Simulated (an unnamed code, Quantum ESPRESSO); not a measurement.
# Mode couplings of MoW in the B2 ordering in a second program, part 2 of 7

Each step names its level of theory.

So far. Step 2 (Relaxing cell and atoms): The largest force is now zero by symmetry and the largest stress component 0.0092 GPa. Step 3 (Ground state with pw.x): With these potentials, mesh and smearing the cell is at -1.7 GPa, so it is not at its own rest, or the cutoff leaves a Pulay stress. The relaxed cell has a = 3.172 Å (conventional setting).

The structure was built from a prototype and need not be the compound's stable phase.

## Step 4: Phonons and couplings with ph.x: Fermi–Dirac smearing of 0.1 eV

Level of this step: DFT PBE, scalar-relativistic, plane waves, GBRV ultrasoft pseudopotentials (Quantum ESPRESSO).

ph.x gives each mode's frequency and linewidth; λ of a mode follows from Gaussian double-delta sums over the k mesh, here at four widths.

Contents of ph.in:

```
phonons and couplings
 &inputph
    prefix='x',
    outdir='./tmp',
    tr2_ph=1.0d-15,
    fildyn='x.dyn',
    fildvscf='dvscf',
    ldisp=.true.,
    nq1=2,
    nq2=2,
    nq3=2,
    electron_phonon='simple',
    el_ph_ngauss=0,
    el_ph_sigma=0.00734986,
    el_ph_nsigma=4,
    alpha_mix(1)=0.5,
    amass(1)=95.95,
    amass(2)=183.84,
 /
```

On the command line:

```bash
$ OMP_NUM_THREADS=1 mpirun -n 4 ph.x -nk 4 -in ph.in > ph.x.log
```

What it wrote:

```text
[banner, memory and clock lines left out]
Program PHONON v.7.5

     ./tmp/x.save/

     IMPORTANT: XC functional enforced from input :
     Exchange-correlation= PBE
                           (   1   4   3   4   0   0   0)
     Any further DFT definition will be discarded
     Please, verify this is what you really want

     G-vector sticks info

     negative rho (up, down):  6.838E-02 0.000E+00
     Reading collected, re-writing distributed wavefunctions in ./tmp/

     Dynamical matrices for ( 2, 2, 2)  uniform grid of q-points
     (   4 q-points):
       N         xq(1)         xq(2)         xq(3)
       1   0.000000000   0.000000000   0.000000000
       2   0.000000000   0.000000000  -0.500000000
       3   0.000000000  -0.500000000  -0.500000000
       4  -0.500000000  -0.500000000  -0.500000000

     Number and degeneracy of irreps per q-point
       N         xq(1)         xq(2)         xq(3)   N irreps
       1   0.000000000   0.000000000   0.000000000       2
        3   3
       2   0.000000000   0.000000000  -0.500000000       4
        1   2   1   2
       3   0.000000000  -0.500000000  -0.500000000       4
        1   1   2   2
       4  -0.500000000  -0.500000000  -0.500000000       2
        3   3

     Saving dvscf to file. Distribute only q points, not irreducible representations.

     Calculation of q =    0.0000000   0.0000000   0.0000000

     phonons and couplings

     bravais-lattice index     =            1
     lattice parameter (alat)  =       5.9949  a.u.
     unit-cell volume          =     215.4525 (a.u.)^3
     number of atoms/cell      =            2
     number of atomic types    =            2
     kinetic-energy cut-off    =      45.0000  Ry
     charge density cut-off    =     360.0000  Ry
     convergence threshold     =      1.0E-15
     beta                      =       0.5000
     number of iterations used =            4
     Exchange-correlation= PBE
                           (   1   4   3   4   0   0   0)

     celldm(1)=    5.99493  celldm(2)=    0.00000  celldm(3)=    0.00000
     celldm(4)=    0.00000  celldm(5)=    0.00000  celldm(6)=    0.00000

     crystal axes: (cart. coord. in units of alat)
               a(1) = (  1.0000  0.0000  0.0000 )
               a(2) = (  0.0000  1.0000  0.0000 )
               a(3) = (  0.0000  0.0000  1.0000 )

     reciprocal axes: (cart. coord. in units 2 pi/alat)
               b(1) = (  1.0000  0.0000  0.0000 )
               b(2) = (  0.0000  1.0000  0.0000 )
               b(3) = (  0.0000  0.0000  1.0000 )

     Atoms inside the unit cell:

     Cartesian axes

     site n.  atom      mass           positions (alat units)
        1  Mo     95.9500   tau(    1) = (    0.00000    0.00000    0.00000  )
        2  W     183.8400   tau(    2) = (    0.50000    0.50000    0.50000  )

     Computing dynamical matrix for
                    q = (   0.0000000   0.0000000   0.0000000 )

     49 Sym.Ops. (with q -> -q+G )

     G cutoff =  327.7256  (  24837 G-vectors)     FFT grid: ( 40, 40, 40)
     G cutoff =  163.8628  (   8733 G-vectors)  smooth grid: ( 25, 25, 25)

     number of k points=    20  Fermi-Dirac smearing, width (Ry)=  0.0073

     PseudoPot. # 1 for Mo read from file:
     ./pseudo/Mo.upf
     Pseudo is Ultrasoft + core correction, Zval = 14.0
     Using radial grid of  889 points,  6 beta functions with:
                l(1) =   0
                l(2) =   0
                l(3) =   1
                l(4) =   1
                l(5) =   2
                l(6) =   2
     Q(r) pseudized with  6 coefficients,  rinner =    1.000   1.000   1.000
                                                       1.000   1.000

     PseudoPot. # 2 for W  read from file:
     ./pseudo/W.upf
     Pseudo is Ultrasoft + core correction, Zval = 14.0
     Using radial grid of  923 points,  8 beta functions with:
                l(1) =   0
                l(2) =   0
                l(3) =   0
                l(4) =   1
                l(5) =   1
                l(6) =   2
                l(7) =   2
                l(8) =   3
     Q(r) pseudized with  6 coefficients,  rinner =    1.350   1.350   1.350
                                                       1.350   1.350   1.350
                                                       1.350

     Mode symmetry, O_h (m-3m)  point group:

     Atomic displacements:
     There are    2 irreducible representations

     Representation     1      3 modes -  To be done

     Representation     2      3 modes -  To be done

     Alpha used in Ewald sum =   2.8000

     negative rho (up, down):  6.838E-02 0.000E+00

     Representation #   1 modes #   1   2   3

     Self-consistent Calculation

     Pert. #  1: Fermi energy shift (Ry) =     0.0000E+00     0.0000E+00
     Pert. #  2: Fermi energy shift (Ry) =     0.0000E+00     0.0000E+00
     Pert. #  3: Fermi energy shift (Ry) =     0.0000E+00     0.0000E+00

      thresh= 1.000E-02 alpha_mix =  0.500 |ddv_scf|^2 =  2.868E-06

     Pert. #  1: Fermi energy shift (Ry) =     0.0000E+00     0.0000E+00
     Pert. #  2: Fermi energy shift (Ry) =     0.0000E+00     0.0000E+00
     Pert. #  3: Fermi energy shift (Ry) =     0.0000E+00     0.0000E+00

      thresh= 1.693E-04 alpha_mix =  0.500 |ddv_scf|^2 =  5.341E-08

     Pert. #  1: Fermi energy shift (Ry) =     0.0000E+00     0.0000E+00
     Pert. #  2: Fermi energy shift (Ry) =     0.0000E+00     0.0000E+00
     Pert. #  3: Fermi energy shift (Ry) =     0.0000E+00     0.0000E+00

      thresh= 2.311E-05 alpha_mix =  0.500 |ddv_scf|^2 =  3.661E-09

     Pert. #  1: Fermi energy shift (Ry) =     0.0000E+00     0.0000E+00
     Pert. #  2: Fermi energy shift (Ry) =     0.0000E+00     0.0000E+00
     Pert. #  3: Fermi energy shift (Ry) =     0.0000E+00     0.0000E+00

      thresh= 6.051E-06 alpha_mix =  0.500 |ddv_scf|^2 =  1.260E-10

     Pert. #  1: Fermi energy shift (Ry) =     0.0000E+00     0.0000E+00
     Pert. #  2: Fermi energy shift (Ry) =     0.0000E+00     0.0000E+00
     Pert. #  3: Fermi energy shift (Ry) =     0.0000E+00     0.0000E+00

      thresh= 1.123E-06 alpha_mix =  0.500 |ddv_scf|^2 =  1.046E-12

     Pert. #  1: Fermi energy shift (Ry) =     0.0000E+00     0.0000E+00
[...]
thresh= 1.023E-07 alpha_mix =  0.500 |ddv_scf|^2 =  1.731E-14

[...]
thresh= 1.316E-08 alpha_mix =  0.500 |ddv_scf|^2 =  1.349E-15

[...]
thresh= 3.673E-09 alpha_mix =  0.500 |ddv_scf|^2 =  2.743E-17

     End of self-consistent calculation

     Convergence has been achieved

     Representation #   2 modes #   4   5   6

     Self-consistent Calculation

[...]
k = 0.1667 0.1667 0.3333 (  1103 PWs)   bands (ev):

[...]
k = 0.1667 0.1667-0.5000 (  1090 PWs)   bands (ev):

[...]
k = 0.1667 0.3333 0.3333 (  1104 PWs)   bands (ev):

[...]
k =-0.3333-0.1667-0.1667 (  1103 PWs)   bands (ev):

[...]
k = 0.1667 0.3333-0.5000 (  1098 PWs)   bands (ev):

[...]
k =-0.3333-0.1667-1.0000 (  1104 PWs)   bands (ev):

[...]
k = 0.1667-0.5000-0.5000 (  1092 PWs)   bands (ev):

[...]
k =-0.3333-1.0000-1.0000 (  1089 PWs)   bands (ev):

[...]
k = 0.3333 0.3333 0.3333 (  1088 PWs)   bands (ev):

[...]
k =-0.1667-0.1667-0.1667 (  1093 PWs)   bands (ev):

[...]
k = 0.3333 0.3333-0.5000 (  1088 PWs)   bands (ev):

[...]
k =-0.1667-0.1667-1.0000 (  1103 PWs)   bands (ev):

[...]
k = 0.3333-0.5000-0.5000 (  1096 PWs)   bands (ev):

[...]
k =-0.1667-1.0000-1.0000 (  1101 PWs)   bands (ev):

[...]
13.8621  16.4920  16.6548  20.3702  20.3702  20.6885  22.7588  23.8947
    24.5420  24.5420  25.6166  28.6004  32.5199  32.5199  37.0535  37.3261

          k =-0.5000-0.5000-0.5000 (  1088 PWs)   bands (ev):

   -52.4824 -39.2798 -16.8006 -16.8006 -16.8006 -13.5312 -13.5312 -13.5312
    18.8505  18.8505  18.8505  19.0094  19.0094  19.0094  24.0716  24.0716
    24.9312  24.9312  28.3416  30.9349  32.7140  32.7140  32.7140  34.0799

          k =-1.0000-1.0000-1.0000 (  1045 PWs)   bands (ev):

   -52.5087 -39.3344 -16.6697 -16.6697 -16.6697 -13.2557 -13.2557 -13.2557
    13.2436  16.1591  16.1591  20.4072  20.4072  20.4072  23.5977  23.5977
    26.1681  26.1681  26.1681  30.2109  30.2109  30.2109  39.3094  43.1346

     the Fermi energy is    21.6860 ev

     Writing config to output data dir ./tmp/_ph0/x.q_4/x.save/ :
     XML data file

     phonons and couplings

     bravais-lattice index     =            1
     lattice parameter (alat)  =       5.9949  a.u.
     unit-cell volume          =     215.4525 (a.u.)^3
     number of atoms/cell      =            2
     number of atomic types    =            2
     kinetic-energy cut-off    =      45.0000  Ry
     charge density cut-off    =     360.0000  Ry
     convergence threshold     =      1.0E-15
     beta                      =       0.5000
     number of iterations used =            4
     Exchange-correlation= PBE
                           (   1   4   3   4   0   0   0)

     celldm(1)=    5.99493  celldm(2)=    0.00000  celldm(3)=    0.00000
     celldm(4)=    0.00000  celldm(5)=    0.00000  celldm(6)=    0.00000

     crystal axes: (cart. coord. in units of alat)
               a(1) = (  1.0000  0.0000  0.0000 )
               a(2) = (  0.0000  1.0000  0.0000 )
               a(3) = (  0.0000  0.0000  1.0000 )

     reciprocal axes: (cart. coord. in units 2 pi/alat)
               b(1) = (  1.0000  0.0000  0.0000 )
               b(2) = (  0.0000  1.0000  0.0000 )
               b(3) = (  0.0000  0.0000  1.0000 )

     Atoms inside the unit cell:

     Cartesian axes

     site n.  atom      mass           positions (alat units)
        1  Mo     95.9500   tau(    1) = (    0.00000    0.00000    0.00000  )
        2  W     183.8400   tau(    2) = (    0.50000    0.50000    0.50000  )

     Computing dynamical matrix for
                    q = (  -0.5000000  -0.5000000  -0.5000000 )

     49 Sym.Ops. (with q -> -q+G )

     G cutoff =  327.7256  (  24837 G-vectors)     FFT grid: ( 40, 40, 40)
     G cutoff =  163.8628  (   8733 G-vectors)  smooth grid: ( 25, 25, 25)

     number of k points=    40  Fermi-Dirac smearing, width (Ry)=  0.0073

     PseudoPot. # 1 for Mo read from file:
     ./pseudo/Mo.upf
     Pseudo is Ultrasoft + core correction, Zval = 14.0
     Using radial grid of  889 points,  6 beta functions with:
[...]
Q(r) pseudized with  6 coefficients,  rinner =    1.000   1.000   1.000
                                                       1.000   1.000

     PseudoPot. # 2 for W  read from file:
     ./pseudo/W.upf
     Pseudo is Ultrasoft + core correction, Zval = 14.0
     Using radial grid of  923 points,  8 beta functions with:
                l(1) =   0
                l(2) =   0
                l(3) =   0
                l(4) =   1
                l(5) =   1
                l(6) =   2
                l(7) =   2
                l(8) =   3
     Q(r) pseudized with  6 coefficients,  rinner =    1.350   1.350   1.350
                                                       1.350   1.350   1.350
                                                       1.350

     Mode symmetry, O_h (m-3m)  point group:

     Atomic displacements:
     There are    2 irreducible representations

     Representation     1      3 modes -  To be done

     Representation     2      3 modes -  To be done

     Alpha used in Ewald sum =   2.8000

     negative rho (up, down):  6.838E-02 0.000E+00

     Representation #   1 modes #   1   2   3

     Self-consistent Calculation

[...]
thresh= 3.824E-09 alpha_mix =  0.500 |ddv_scf|^2 =  2.136E-17

     End of self-consistent calculation

     Convergence has been achieved

     Representation #   2 modes #   4   5   6

     Self-consistent Calculation

      thresh= 1.000E-02 alpha_mix =  0.500 |ddv_scf|^2 =  8.849E-06

      thresh= 2.975E-04 alpha_mix =  0.500 |ddv_scf|^2 =  4.792E-07

      thresh= 6.922E-05 alpha_mix =  0.500 |ddv_scf|^2 =  2.855E-09

      thresh= 5.343E-06 alpha_mix =  0.500 |ddv_scf|^2 =  6.949E-11

      thresh= 8.336E-07 alpha_mix =  0.500 |ddv_scf|^2 =  3.925E-13

      thresh= 6.265E-08 alpha_mix =  0.500 |ddv_scf|^2 =  4.047E-14

      thresh= 2.012E-08 alpha_mix =  0.500 |ddv_scf|^2 =  2.945E-16

     End of self-consistent calculation

     Convergence has been achieved

     Number of q in the star =    1
     List of q in the star:
          1  -0.500000000  -0.500000000  -0.500000000

     Diagonalizing the dynamical matrix

     q = (   -0.500000000  -0.500000000  -0.500000000 )

 **************************************************************************
     freq (    1) =       4.753307 [THz] =     158.553256 [cm-1]
     freq (    2) =       4.753307 [THz] =     158.553256 [cm-1]
     freq (    3) =       4.753307 [THz] =     158.553256 [cm-1]
     freq (    4) =       7.026161 [THz] =     234.367495 [cm-1]
     freq (    5) =       7.026161 [THz] =     234.367495 [cm-1]
     freq (    6) =       7.026161 [THz] =     234.367495 [cm-1]
 **************************************************************************

     Mode symmetry, O_h (m-3m)  point group:

     freq (   1-   3) =        158.6  [cm-1]   --> T_2g G_25' G_5+
     freq (   4-   6) =        234.4  [cm-1]   --> T_1u G_15  G_4-

     Gaussian Broadening:   0.007 Ry, ngauss=   0
     DOS =  5.059235 states/spin/Ry/Unit Cell at Ef= 21.693105 eV
     double delta at Ef = 31.702191
[...]
Gaussian Broadening:   0.015 Ry, ngauss=   0
     DOS =  5.615479 states/spin/Ry/Unit Cell at Ef= 21.698729 eV
     double delta at Ef =121.989240
[...]
Gaussian Broadening:   0.022 Ry, ngauss=   0
     DOS =  6.014735 states/spin/Ry/Unit Cell at Ef= 21.676495 eV
     double delta at Ef =104.713097
[...]
lambda(    5)=  0.1705   gamma=   48.33 GHz
     lambda(    6)=  0.1705   gamma=   48.33 GHz

     Gaussian Broadening:   0.029 Ry, ngauss=   0
     DOS =  6.191021 states/spin/Ry/Unit Cell at Ef= 21.647722 eV
     double delta at Ef = 86.696982
     lambda(    1)=  0.1317   gamma=   17.59 GHz
     lambda(    2)=  0.1317   gamma=   17.59 GHz
     lambda(    3)=  0.1317   gamma=   17.59 GHz
     lambda(    4)=  0.1191   gamma=   34.76 GHz
     lambda(    5)=  0.1191   gamma=   34.76 GHz
     lambda(    6)=  0.1191   gamma=   34.76 GHz
```

This step gave:

* highest frequency, solved or plainly interpolated: 266.3 cm⁻¹
* omega log against width: 23.1, 23, 22.42, 21.19 meV, at widths 0.1 to 0.4 eV

As ph.x prints them, no sum rule imposed; at the zone centre the sum is no linewidth. Double-delta sums:

```csv
q1,q2,q3,star,mode,omega (meV),"lambda_q, sigma 0.1 eV","lambda_q, sigma 0.2 eV","lambda_q, sigma 0.3 eV","lambda_q, sigma 0.4 eV",half width at sigma 0.2 (meV)
0,0,0,1,1,0.3613,0,0,0,0,0
0,0,0,1,2,0.3613,0,0,0,0,0
0,0,0,1,3,0.3613,0,0,0,0,0
0,0,0,1,4,22.61,0,9.00e-4,0.0174,0.0514,6.20e-4
0,0,0,1,5,22.61,0,9.00e-4,0.0174,0.0514,6.20e-4
0,0,0,1,6,22.61,0,9.00e-4,0.0174,0.0514,6.20e-4
0,0,0.5,3,1,14.61,0.004,0.017,0.0293,0.0503,0.004715
0,0,0.5,3,2,14.61,0.004,0.017,0.0293,0.0503,0.004715
0,0,0.5,3,3,20.71,1.00e-4,0.0136,0.0353,0.0557,0.007568
0,0,0.5,3,4,20.71,1.00e-4,0.0136,0.0353,0.0557,0.007568
0,0,0.5,3,5,23.39,0.0095,0.0367,0.0423,0.0467,0.02601
0,0,0.5,3,6,33.01,0,0.0037,0.0135,0.024,0.00517
0,0.5,0.5,3,1,15.37,0,4.00e-4,0.0124,0.0657,1.24e-4
0,0.5,0.5,3,2,19.68,0,0.0015,0.0052,0.012,7.44e-4
0,0.5,0.5,3,3,19.68,0,0.0015,0.0052,0.012,7.44e-4
0,0.5,0.5,3,4,21.97,0,0.0113,0.0331,0.0744,0.007072
0,0.5,0.5,3,5,32.74,0,0.0046,0.0137,0.0197,0.00641
0,0.5,0.5,3,6,32.74,0,0.0046,0.0137,0.0197,0.00641
0.5,0.5,0.5,1,1,19.66,0.0666,0.2308,0.1835,0.1317,0.1156
0.5,0.5,0.5,1,2,19.66,0.0666,0.2308,0.1835,0.1317,0.1156
0.5,0.5,0.5,1,3,19.66,0.0666,0.2308,0.1835,0.1317,0.1156
0.5,0.5,0.5,1,4,29.06,0.0623,0.2159,0.1705,0.1191,0.2364
0.5,0.5,0.5,1,5,29.06,0.0623,0.2159,0.1705,0.1191,0.2364
0.5,0.5,0.5,1,6,29.06,0.0623,0.2159,0.1705,0.1191,0.2364
```

Mean over the q mesh without its centre; few wavevectors enter, so none of the widths can be taken as converged. The coupling constant λ, lambda by Gaussian width:

```csv
Gaussian width (eV),"coupling constant λ, lambda"
0.100,0.0628
0.200,0.245
0.300,0.267
0.400,0.316
```

λ runs from 0.0628 at 0.1 eV to 0.316 at 0.4 eV.

(Continued in part 3 of 7.)

[Logs are printed without paths, hosts, clocks, repeated set-up lines and the standing remarks that a program may print on its own settings, such as how far it seeks lower states.]

[Hosts, paths, dates, database ids (printed as entryN), source tags and the programs' standing remarks are cut or masked in the printed files.]
